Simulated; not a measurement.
# Pt(111) / 1 layer Ru(0001) / Pt(111): resistance against film thickness

Aim: what a thin film of another metal adds to the resistance, first Pt(111) / 1 layer Ru(0001) / Pt(111).

Calculated with an electronic-structure code; plane-wave DFT, PBE, PAW files; ballistic transport by layer matching (Landauer), zero bias.

### Step 1. The structure

The cell holds 9 atoms: 8 Pt and 1 Ru. Its edges and angles: a = 2.773 Å, b = 2.773 Å, c = 20.152 Å, α = 90.0°, β = 90.0°, γ = 120.0°. It derives from Pt and Ru. Regions: lead, 8 atoms (8 Pt); films, 1 atom (1 Ru). The structure is stacked along c, and the current runs across the ab planes.

Structure file:

```cif
data_structure
_symmetry_space_group_name_H-M 'P 1'
_symmetry_Int_Tables_number 1
_cell_length_a 2.7731
_cell_length_b 2.7731
_cell_length_c 20.1523
_cell_angle_alpha 90.000
_cell_angle_beta 90.000
_cell_angle_gamma 120.000
_cell_volume 134.21
loop_
_atom_site_label
_atom_site_type_symbol
_atom_site_fract_x
_atom_site_fract_y
_atom_site_fract_z
_atom_site_occupancy
Pt1 Pt 0.00000 0.00000 0.05618 1
Pt2 Pt 0.33333 0.66667 0.16854 1
Pt3 Pt 0.66667 0.33333 0.28089 1
Pt4 Pt 0.00000 0.00000 0.39325 1
Ru5 Ru 0.33333 0.66667 0.50000 1
Pt6 Pt 0.66667 0.33333 0.60675 1
Pt7 Pt 0.00000 0.00000 0.71911 1
Pt8 Pt 0.33333 0.66667 0.83146 1
Pt9 Pt 0.66667 0.33333 0.94382 1
```

### Step 2. With 1 layer

The film is laid into the lead at the lead's in-plane lattice, and the cell closes on the lead's own image. The mesh across the current, 30×30, is finer than the density's, because channels open and close sharply across the zone. Energies from -1 to 1 eV in steps of 0.036 eV cover the slope of the Fermi function at 300 K, so the program can form a conductance.

Input file input.yaml:

```yaml
crystal:
  lattice:
    - [2.7731313745, 0.0, 0.0]
    - [-1.3865656872, 2.4016022183, 0.0]
    - [0.0, 0.0, 20.1522662677]
  atoms:
    - { symbol: Pt, position: [0.0, 0.0, 0.0561786018] }
    - { symbol: Pt, position: [0.3333333333, 0.6666666667, 0.1685358055] }
    - { symbol: Pt, position: [0.6666666667, 0.3333333333, 0.2808930092] }
    - { symbol: Pt, position: [0.0, 0.0, 0.3932502129] }
    - { symbol: Ru, position: [0.3333333333, 0.6666666667, 0.5] }
    - { symbol: Pt, position: [0.6666666667, 0.3333333333, 0.6067497871] }
    - { symbol: Pt, position: [0.0, 0.0, 0.7191069908] }
    - { symbol: Pt, position: [0.3333333333, 0.6666666667, 0.8314641945] }
    - { symbol: Pt, position: [0.6666666667, 0.3333333333, 0.9438213982] }
kpoints:
  mp_grid: { grid: [15, 15, 2] }
hamiltonian:
  xc: pbe
scf:
  occupations: { method: fermi_dirac, width: 0.1 }
output:
  transmission: { leads: [[0, 1]], kmesh: [30, 30], e_range: [-1.0, 1.0], de: 0.036 }
  write_potential: true
  write_density: true
  volumetric_format: npy
  elf: true
```

Started as:

```console
$ dft run input.yaml --threads 4 --pin off --max-ram 8192MiB --backend cpu --events-out ev --progress --plain --runs-dir out
```

Numbers of over 12 decimals in the logs are rounded to 6 here.

Output:

```text
Engine: dft, aarch64-unknown-linux-gnu
Pseudopotentials: kind: paw
Pseudopotential: Pt, paw, valence charge 18, recommended cutoff 420 eV (normal), Pt.paw
Pseudopotential: Ru, paw, valence charge 16, recommended cutoff 420 eV (normal), Ru.paw
Functional definition: PBE
  parameter kappa = 0.804
  parameter beta = 0.066725
  exchange = pbe_x(kappa = kappa, mu = beta*pi^2/3)
  correlation = pbe_c(beta = beta)
Crystal: 9 atoms, lattice volume = 134.213 Å³
Basis set: ecut = 420 eV, 2647 PW (Γ)
Bands: 96, of which v1, the nominal top of the filled ones, is band 80 counted from 1 (79 counted from 0)
Symmetry: 12 space group operations
Space group: P-3m1 (ITA 164), of the structure as read, at distance tolerance 5.1e-5 Å
k-points: 54 of 450
Non-local potential: Pt, projectors of the file, l = 0: 3, l = 1: 2, l = 2: 2, l = 3: 1
Non-local potential: Ru, projectors of the file, l = 0: 3, l = 1: 2, l = 2: 2, l = 3: 1
PAW form: soft (Blöchl's): semilocal exchange-correlation on the pseudo side does not see the compensation charge
PAW one-centre angular grid: Pt, 590 points (default); XC on 64 Gauss nodes
PAW one-centre angular grid: Ru, 590 points (default); XC on 64 Gauss nodes
Initial density: superposition of atomic densities (neutral atoms: chi_scale 0, normalization atom), corrected by the library's trained network
Initial wavefunctions: pseudopotential atomic-orbital guess
Functional: x = pbe(κ = 0.804, μ = 0.219515), c = pbe(β = 0.066725)
SCF iter   1: F=—  HF=-106062.826302 eV  |F-HF|=—  |Δ(HF+E_count)|=         —  Δρ=4.45e-3  dr2=8.42e-2  ethr=1.77e-3  ⟨swp⟩=5.4  Hψ=17181  notcnv=0  defer=162
preconditioner: auto → Kerker (q_TF=auto, 2.809 Å⁻¹)  [metal: Δε(μ)=0.004 eV  Ē_g=8.359 eV  σ=0.100 eV  W_gap=0.01  n_scr=60 (ndim 8)  ℏωp=30.1 eV  f_vac=0.000  D(μ)=13.42/eV (n_scr^D=152)]
SCF iter   2: F=—  HF=-106062.832658 eV  |F-HF|=—  |Δ(HF+E_count)|=   6.36e-3  Δρ=2.35e-3  dr2=2.86e-2  ethr=5.26e-5  ⟨swp⟩=1.8  Hψ=6414  notcnv=0  defer=165
SCF iter   3: F=—  HF=-106062.833812 eV  |F-HF|=—  |Δ(HF+E_count)|=   1.15e-3  Δρ=2.86e-4  dr2=1.05e-3  ethr=1.79e-5  ⟨swp⟩=1.0  Hψ=4990  notcnv=0  defer=165
SCF iter   4: F=—  HF=-106062.833772 eV  |F-HF|=—  |Δ(HF+E_count)|=   4.04e-5  Δρ=1.20e-4  dr2=2.52e-4  ethr=6.58e-7  ⟨swp⟩=1.8  Hψ=5061  notcnv=0  defer=165
SCF iter   5: F=—  HF=-106062.833764 eV  |F-HF|=—  |Δ(HF+E_count)|=   7.41e-6  Δρ=4.39e-5  dr2=6.75e-6  ethr=1.58e-7  ⟨swp⟩=1.1  Hψ=5004  notcnv=0  defer=165
SCF iter   6: F=—  HF=-106062.833770 eV  |F-HF|=—  |Δ(HF+E_count)|=   5.42e-6  Δρ=1.08e-5  dr2=3.45e-7  ethr=4.22e-9  ⟨swp⟩=2.0  Hψ=6438  notcnv=0  defer=165
SCF iter   7: F=-106062.833770 eV  HF=-106062.833770 eV  |F-HF|=6.12e-8  |Δ(HF+E_count)|=   2.05e-9  Δρ=2.53e-6  dr2=6.69e-8  ethr=6.25e-11  ⟨swp⟩=7.1  Hψ=12296  notcnv=0
SCF 1 converged in 7 iterations: F = -106062.833770 eV  dr2 = 6.69e-8
  greatest PAW one-centre occupation: 1.000 electrons in one spin orbital (limit 2), on the Pt atom at site 5 (counted from 0), in its partial waves of l = 0
transmission: 328 of 3276 steps passed
transmission: 656 of 3276 steps passed
[...]
transmission: 3276 of 3276 steps passed
SCF converged after 7 iterations
Free energy (F): -106062.833770 eV
Harris-Foulkes:  -106062.833770 eV  (|F-HF|=6.12e-8)
Internal energy: -106062.399189 eV  (E = F + TS)
E sigma→0 (E₀):  -106062.616479 eV
Entropy (-TS):   -0.434581 eV (-48.287 meV/atom)
Fermi energy:    23.482378 eV
--- Per-component energies (eV) ---
  E_band       = -1080.371964
  E_kinetic    = 5621.695922
  E_local      = -12955.675717  (includes V_loc(G=0)·N_el)
  E_nonlocal   = 1941.095341
  E_hartree    = 4754.458227
  E_xc         = -2288.177686
  E_vxc        = -2666.595286  (∫ρ·V_xc dr)
  E_paw        = -79092.909319  (= ΣΔE_a)
  E_vpaw       = -2529.806878  (= ΣTr[D̂ρ^β])
  E_aug_tail   = 0.001387  (compensation charges beyond the density's cutoff)
  E_ewald      = -24042.887343
  E_smearing   = -0.434581  (= −TS)
  E_closure    = 0.000000  (closes the sum)
  Σ components = -106062.833770   (vs F -106062.833770, Δ=0.00e0)
--- Band table (eV; the first three rows and the last of 54) ---
  k-point 0: bands = [... 76 lower, 21.8843, 21.8843, 22.3036, 22.3036, 22.5100, 22.5465, 22.5465, 22.7806, ... 12 higher]
  k-point 1: bands = [... 76 lower, 21.8008, 22.0847, 22.0847, 22.1497, 22.1497, 22.4730, 22.4730, 23.0271, ... 12 higher]
  k-point 2: bands = [... 76 lower, 21.8697, 22.0209, 22.1008, 22.1255, 22.2608, 22.4333, 22.4995, 22.7798, ... 12 higher]
  k-point 53: bands = [... 76 lower, 23.0747, 23.2008, 23.4187, 23.4187, 24.0355, 27.9777, 27.9777, 27.9866, ... 12 higher]
--- Transmission ---
  basis      : 61 plane waves across, 36 finite elements along
  points     : 91, standing for a mesh of 30 x 30
  filling    : by the input's occupations and mesh, since the crystals that have channels conduct as metals do. If one of these is a semiconductor, that mesh has misplaced its level
  energies   : 56 from -1.000000 to 0.980000 eV about the Fermi level, 0.036000 eV apart; the leads are filled to 0.000000 eV, and channels, transmission and decay are at 0.008000 eV
  crystal 0  : Pt1, at the sites [0, 1], period 2.2643 Å, over 18.11 Å; its Hamiltonian steps by up to 2.0 meV
    offset         : up to 0.0000 Å between an atom of the period and one for which it stands
    filled         : 10.1 meV over the level at which it is neutral
    channels       : 1.785556e0 a spin
    conductance    : 2.0271e15 S/m² at 300 K; may be off by some 0.0 % by where its bands' edges are placed, 2.9 % from the k-mesh, 1.5 % from the distance to neutral
    slowest decay  : 0.0556 /Å at (0.3333, 0.3000)
  junction   : crystal 0 to crystal 0, 0.70 to 18.59 Å
    transmission   : 9.460620e-1 a spin
    conductance    : 1.0970e15 S/m² at 300 K (1.0904e15 on every other point, 1.0959e15 on every other energy)
    error estimate : 0.1 % from the energy spacing and 0.1 % from band edges of the leads and from resonances (wavevectors taken as independent; lower de), 3.2 % from the k-mesh, 1.4 % from the steps of its leads' Hamiltonians or their offsets (lay more layers), 1.0 % from the distance to neutral
    resistance     : 4.1831e-4 Ω µm² beyond half of each lead's own
```

The job ended after 2.3 min (4 threads of Arm Neoverse V1, shared host; peak memory 0.83 GiB; 7.4 min of CPU time).

Numbers from this step:

| Item | Value |
| --- | --- |
| free energy | -106062.8338 eV |
| energy at zero smearing | -106062.6165 eV |
| Fermi energy | 23.48 eV |
| cell area | 6.660 Å² |
| step of the lead's potential | 2 meV |
| ballistic conductance of the lead | 2.03e15 S/m² |
| estimated errors of the lead's conductance | 0, 2.9, 1.5 % (band edges, k-mesh, distance from neutral) |
| lead conductance per cell | 1.742 G₀ |
| conductance of the junction | 1.10e15 S/m² |
| junction conductance per cell | 0.9429 G₀ |
| estimated errors of the junction's conductance | 0.1, 0.1, 3.2, 1.4, 1 % (energy step, band edges, k-mesh, leads' steps, distance from neutral) |
| area resistance that the stack adds (contact term taken off, spin by spin) | 0.4183 fΩ m² |

Per spin. Transmission, zone mean against energy, zero at the Fermi level:

| energy (eV) | transmission, zone mean |
| --- | --- |
| -1.000 | 0.953 |
| -0.928 | 0.918 |
| -0.856 | 0.949 |
| -0.784 | 0.961 |
| -0.712 | 0.982 |
| -0.676 | 0.973 |
| -0.604 | 1.01 |
| -0.532 | 1.05 |
| -0.460 | 1.08 |
| -0.388 | 1.06 |
| -0.316 | 1.08 |
| -0.244 | 1.07 |
| -0.208 | 1.09 |
| -0.172 | 1.09 |
| -0.100 | 1.06 |
| -0.028 | 0.958 |
| 0.008 | 0.946 |
| 0.080 | 0.855 |
| 0.152 | 0.772 |
| 0.224 | 0.712 |
| 0.296 | 0.668 |
| 0.368 | 0.689 |
| 0.440 | 0.598 |
| 0.512 | 0.532 |
| 0.584 | 0.582 |
| 0.656 | 0.617 |
| 0.692 | 0.616 |
| 0.764 | 0.616 |
| 0.836 | 0.626 |
| 0.908 | 0.620 |
| 0.980 | 0.637 |

Per spin. The open channels, zone mean, lead by energy, zero at the Fermi level:

energy (eV), open channels, zone mean, lead and a bar from the least value:
```
   -1.000       1.57 ####################
   -0.892       1.55 ####################
   -0.820       1.63 #####################
   -0.712       1.63 ######################
   -0.640       1.63 #####################
   -0.532       1.75 ########################
   -0.424       1.74 ########################
   -0.352       1.79 #########################
   -0.244       1.97 #############################
   -0.136       2.03 ##############################
   -0.064       1.91 ###########################
    0.008       1.79 #########################
    0.044       1.58 ####################
    0.116       1.41 #################
    0.224       1.18 ############
    0.332       1.02 #########
    0.404       0.88 ######
    0.512       0.62 
    0.620       0.66 #
    0.692       0.67 #
    0.800       0.74 ##
    0.872       0.70 ##
    0.980       0.70 ##
```

Transmission over k1 and k2. At 0.0080 eV from the Fermi level.

Ten even steps from '0' (0.00) to '9' (1.73), each cell a mean:
```
577557888887546861453576662552
458756765556657963554243442355
664876764445667773663221000223
785766664212356667677673100366
788666675443346766768876410347
788254366654456664453888662266
788252156665445665323368862334
687452154555445555541346775554
564765154444433444445246755544
454766465544332233455656675543
579866676655431013456667667897
555666665655433212345566566756
433546764354444433444455256745
655557755224445543455445135577
733326884422456654456655115288
765226788634346665445666245298
775303577875656765445567566588
765400247787676664221246666768
633200014346547666543456666736
554223433245546876753336767875
435526567335426963578888764597
553656777766526563667888876536
```
Columns: k1 (b1) from -0.5 to 0.467; rows upwards: k2 (b2) from -0.5 to 0.467.

Open channels over k1 and k2. At 0.0080 eV from the Fermi level.

Values, 12 rows by 16 columns, each cell a mean:
```
2.59 2.56 1.79 2.24 2.47 2.23 1.92 2.13 2.91 1.73 1.48 1.56 2.07 1.77 1.45 1.32
2.00 1.81 2.19 2.00 1.48 1.08 1.63 2.11 2.29 1.65 1.88 1.64 1.32 0.33 1.32 1.72
2.09 2.47 1.91 1.96 1.84 1.07 1.03 1.72 2.00 1.92 2.25 2.20 2.19 1.12 1.25 2.21
2.09 2.15 1.11 1.16 1.57 1.81 1.16 1.53 2.00 1.17 1.11 1.53 2.27 1.95 1.36 1.63
2.00 1.89 1.73 1.15 1.00 1.32 1.89 1.81 2.00 1.07 1.00 1.16 1.97 1.89 1.87 1.41
2.37 2.48 2.11 1.95 1.80 1.80 1.92 2.00 2.00 1.81 1.80 1.85 2.00 2.03 2.35 2.80
2.31 2.12 1.93 1.96 1.77 1.40 1.40 1.72 2.00 2.00 1.59 1.40 1.48 1.83 2.17 1.93
1.91 1.29 1.88 2.28 1.59 1.00 1.00 1.53 2.00 1.41 1.88 1.37 1.00 1.08 1.67 2.28
2.09 1.56 1.64 2.01 2.48 1.63 1.39 1.81 2.00 1.07 1.13 1.77 1.71 1.39 1.48 2.68
2.09 1.61 0.41 0.95 1.95 2.16 1.95 2.00 2.00 1.49 1.00 1.16 1.89 2.00 2.01 2.09
1.91 1.21 1.41 1.01 1.69 1.32 1.79 2.13 2.51 1.84 1.88 1.51 2.09 1.99 2.49 2.01
2.09 1.61 1.87 2.11 2.07 1.80 1.60 2.53 2.48 1.87 2.15 2.31 2.31 1.93 1.96 2.81
```
Columns: k1 (b1) from -0.5 to 0.467; rows upwards: k2 (b2) from -0.5 to 0.467.

Electrostatic potential energy in the ca plane at fractional y = 0.667, with atoms of Pt and Ru within 0.2 Å of it. With pseudopotentials it is smooth inside the atoms' cores, unlike the true potential.

Ten even steps from '0' (-57 eV) to '9' (26 eV), each cell a mean:
```
66899999999866799866799999999866799876789999
66899999999866799866799999999866799876789999
78999867899877899987899877899977899987899976
99998422589999999999999621379999999999999742
99996200379999999999998300069999999999999510
99996200379999999999998300069999999999999510
99998412589999999999999621379999999999999731
78999766899988899987899876799988899987899976
```
Columns run along c (16.0 Å, from fractional 0.05 to 0.84 of the cell; values clipped at the 3rd and 97th percentile), rows up along a (2.8 Å). Atoms in or near the plane, at fractional coordinates: Pt at (0.17, 0.33), Ru at (0.50, 0.33), Pt at (0.83, 0.33).

ELF in the ca plane at fractional y = 0.667, with atoms of Pt and Ru within 0.2 Å of it. It is the smooth field of the valence electrons, not physical close to the nuclei.

Ten even steps from '0' (0.14) to '9' (0.68), each cell a mean:
```
55311222111355322245422222222355322245421122
55311222211355322245422222222355322245421122
33222344322233321233322134312234311233321234
22223788622222110122221589722222210122222378
22224999831221100012222875951221100012222599
12224999831221100012222875951221100012222599
22223798622222110122221589832222110122222479
33222355322233221233322245312233211233322245
```
Columns run along c (16.0 Å, from fractional 0.05 to 0.84 of the cell), rows up along a (2.8 Å). Atoms in or near the plane, at fractional coordinates: Pt at (0.17, 0.33), Ru at (0.50, 0.33), Pt at (0.83, 0.33).

Valence density in the ca plane at fractional y = 0.667, with atoms of Pt and Ru within 0.2 Å of it. It is the smooth field of the valence electrons, not physical close to the nuclei.

Values in units of 1e0 e/Å³, 5 rows by 16 columns, each cell a mean:
```
1.5 0.3 0.4 0.3 1.5 0.8 1.1 1.3 0.3 0.4 0.6 1.6 0.5 1.7 0.6 0.4
0.9 0.4 1.4 0.4 1.0 0.5 0.7 0.8 0.6 1.1 0.5 1.0 0.4 1.0 0.4 1.1
0.3 1.2 7.3 1.2 0.4 0.2 0.3 0.3 2.7 5.6 0.4 0.4 0.2 0.3 0.4 5.5
0.3 1.5 8.9 1.5 0.3 0.2 0.2 0.3 3.4 6.8 0.5 0.3 0.2 0.3 0.4 6.7
0.7 0.6 2.7 0.6 0.6 0.4 0.5 0.6 1.0 2.0 0.4 0.7 0.3 0.7 0.4 2.1
```
Columns run along c (16.0 Å, from fractional 0.05 to 0.84 of the cell), rows up along a (2.8 Å). Atoms in or near the plane, at fractional coordinates: Pt at (0.17, 0.33), Ru at (0.50, 0.33), Pt at (0.83, 0.33).

The lead's potential steps by 2 meV from period to period, small in itself. The program estimates the junction's conductance to 3.2 % from the k-mesh, 1 % from the leads' distance from neutral and 1.4 % from their steps.

By hand: 1/G − 1/G_lead = 1/1.097 − 1/2.027 = 0.418 fΩ m² with G in 10¹⁵ S/m².

### Step 3. With 3 layers, k-mesh 15×15×1, film layers 3

The stack now holds 3 film layers; the k-mesh follows the cell, and the energies span -0.27 to 0.27 eV.

System of this step: Pt(111) / 3 layers Ru(0001) / Pt(111). The cell holds 11 atoms: 8 Pt and 3 Ru. Its edges and angles: a = 2.773 Å, b = 2.773 Å, c = 24.229 Å, α = 90.0°, β = 90.0°, γ = 120.0°. It derives from Pt and Ru. Regions: lead, 8 atoms (8 Pt); films, 3 atoms (3 Ru). The structure is stacked along c, and the current runs across the ab planes.

Input file input.yaml:

```yaml
crystal:
  lattice:
    - [2.7731313745, 0.0, 0.0]
    - [-1.3865656872, 2.4016022183, 0.0]
    - [0.0, 0.0, 24.2287622319]
  atoms:
    - { symbol: Pt, position: [0.0, 0.0, 0.0467265365] }
    - { symbol: Pt, position: [0.3333333333, 0.6666666667, 0.1401796095] }
    - { symbol: Pt, position: [0.6666666667, 0.3333333333, 0.2336326825] }
    - { symbol: Pt, position: [0.0, 0.0, 0.3270857555] }
    - { symbol: Ru, position: [0.3333333333, 0.6666666667, 0.4158748614] }
    - { symbol: Ru, position: [0.6666666667, 0.3333333333, 0.5] }
    - { symbol: Ru, position: [0.3333333333, 0.6666666667, 0.5841251386] }
    - { symbol: Pt, position: [0.6666666667, 0.3333333333, 0.6729142445] }
    - { symbol: Pt, position: [0.0, 0.0, 0.7663673175] }
    - { symbol: Pt, position: [0.3333333333, 0.6666666667, 0.8598203905] }
    - { symbol: Pt, position: [0.6666666667, 0.3333333333, 0.9532734635] }
kpoints:
  mp_grid: { grid: [15, 15, 1] }
hamiltonian:
  xc: pbe
scf:
  occupations: { method: fermi_dirac, width: 0.1 }
output:
  transmission:
    leads: [[0, 1]]
    kmesh: [30, 30]
    e_range: [-0.27, 0.27]
    de: 0.036
  write_potential: true
  write_density: true
  volumetric_format: npy
```

Output:

```text
[...]
Crystal: 11 atoms, lattice volume = 161.363 Å³
Basis set: ecut = 420 eV, 3177 PW (Γ)
Bands: 116, of which v1, the nominal top of the filled ones, is band 96 counted from 1 (95 counted from 0)
Symmetry: 6 space group operations
[...]
k-points: 27 of 225 (time reversal used)
[...]
--- Transmission ---
  basis      : 61 plane waves across, 45 finite elements along
  points     : 91, standing for a mesh of 30 x 30
[...]
filled         : 13.4 meV over the level at which it is neutral
    channels       : 1.678889e0 a spin
[...]
slowest decay  : 0.0263 /Å at (0.3667, 0.2667)
  junction   : crystal 0 to crystal 0, 0.70 to 22.66 Å
    transmission   : 6.246058e-1 a spin
[...]
resistance     : 8.3744e-4 Ω µm² beyond half of each lead's own
[key lines of the parts left out:]
SCF converged after 8 iterations
Free energy (F): -117820.193909 eV
Fermi energy:    23.496844 eV
```

Elapsed: 80 s, on 4 threads; peak memory 0.86 GiB.

This step gave:

```yaml
free_energy: -117820.1939 eV
energy_at_zero_smearing: -117819.9535 eV
fermi_energy: 23.50 eV
step_of_the_lead_s_potential: 5.5 meV
ballistic_conductance_of_the_lead: 2.01e15 S/m²
estimated_errors_of_the_lead_s_conductance: 0, 2.9, 2 % (band edges, k-mesh, distance from neutral)
lead_conductance_per_cell: 1.731 G₀
conductance_of_the_junction: 7.50e14 S/m²
junction_conductance_per_cell: 0.6443 G₀
estimated_errors_of_the_junction_s_conductance: 0.1, 1.4, 5, 4.6, 1.8 % (energy step, band edges, k-mesh, leads' steps, distance from neutral)
area_resistance_that_the_stack_adds_contact_term_taken_off_spin_by_spin: 0.8374 fΩ m²
```

Per spin. Transmission, zone mean against energy, zero at the Fermi level:

| energy (eV) | transmission, zone mean |
| --- | --- |
| -0.270 | 0.768 |
| -0.234 | 0.762 |
| -0.198 | 0.762 |
| -0.162 | 0.747 |
| -0.126 | 0.729 |
| -0.090 | 0.699 |
| -0.054 | 0.684 |
| -0.018 | 0.667 |
| 0.018 | 0.625 |
| 0.054 | 0.602 |
| 0.090 | 0.552 |
| 0.126 | 0.495 |
| 0.162 | 0.500 |
| 0.198 | 0.511 |
| 0.234 | 0.473 |
| 0.270 | 0.436 |

The conductance of the junction is 7.5e14 S/m², 32 % under the 1.1e15 S/m² of the last finished run.

(Part 1 of 2 ends here.)

[Logs are printed without paths, hosts, clocks, repeated set-up lines and the standing remarks that a program may print on its own settings, such as how far it seeks lower states.]

[Hosts, paths, dates, database ids (printed as entryN), source tags and the programs' standing remarks are cut or masked in the printed files.]
